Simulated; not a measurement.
# Calculated records

```xyz
4
Lattice="-2.089 2.089 4.477 2.089 -2.089 4.477 2.089 2.089 -4.477" Properties=species:S:1:pos:R:3 pbc="T T T" subject="Cd3Mo: relaxing a made-up structure" method="DFT, PBE, plane-wave PAW, default files, scalar-relativistic, no spin, cell and ions relaxed at zero pressure (and 1 further level or step)" program="unnamed code" settings_of_one_run="cutoff 420 eV, 9×9×9 k-mesh, Fermi-Dirac occupations, smearing width 0.05 eV" cost="2 runs, 27 s in all on 4 threads of Arm Neoverse V1, shared host (the runs of this entry)" notes="Bands cross the Fermi level, so it is a metal or semimetal at this level. The runs have no spin, and magnetism wasn’t tested." space_group_relaxed="I4/mmm" conventional_cell="a = 4.179, b = 4.179, c = 8.954 Å; α = 90.0°, β = 90.0°, γ = 90.0°" volume_per_atom="19.54 Å³ (guess 19.74)"
Cd    0.000    0.000    4.477
Cd    2.089    0.000    2.238
Cd    0.000    2.089    2.238
Mo    0.000    0.000    0.000
```

```xyz
4
Lattice="4.246 0.000 0.000 0.000 4.246 0.000 0.000 0.000 4.246" Properties=species:S:1:pos:R:3 pbc="T T T" subject="A hypothetical structure for Cd3Mo" method="DFT, PBE, plane-wave PAW, default files, scalar-relativistic, no spin, cell and ions relaxed at zero pressure (and 1 further level or step)" program="unnamed code" settings_of_one_run="cutoff 420 eV, 6×6×6 k-mesh, Fermi-Dirac occupations, smearing width 0.05 eV" cost="2 runs, 7.8 s in all on 4 threads of Arm Neoverse V1, shared host (the runs of this entry)" notes="Bands cross the Fermi level, so it is a metal or semimetal at this level. The runs have no spin, and magnetism wasn’t tested." space_group_relaxed="Pm-3m" conventional_cell="a = 4.246, b = 4.246, c = 4.246 Å; α = 90.0°, β = 90.0°, γ = 90.0°" volume_per_atom="19.13 Å³ (guess 19.75)"
Cd    2.123    2.123    0.000
Cd    2.123    0.000    2.123
Cd    0.000    2.123    2.123
Mo    0.000    0.000    0.000
```

[Logs are printed without paths, hosts, clocks, repeated set-up lines and the standing remarks that a program may print on its own settings, such as how far it seeks lower states.]

[Hosts, paths, dates, database ids (printed as entryN), source tags and the programs' standing remarks are cut or masked in the printed files.]
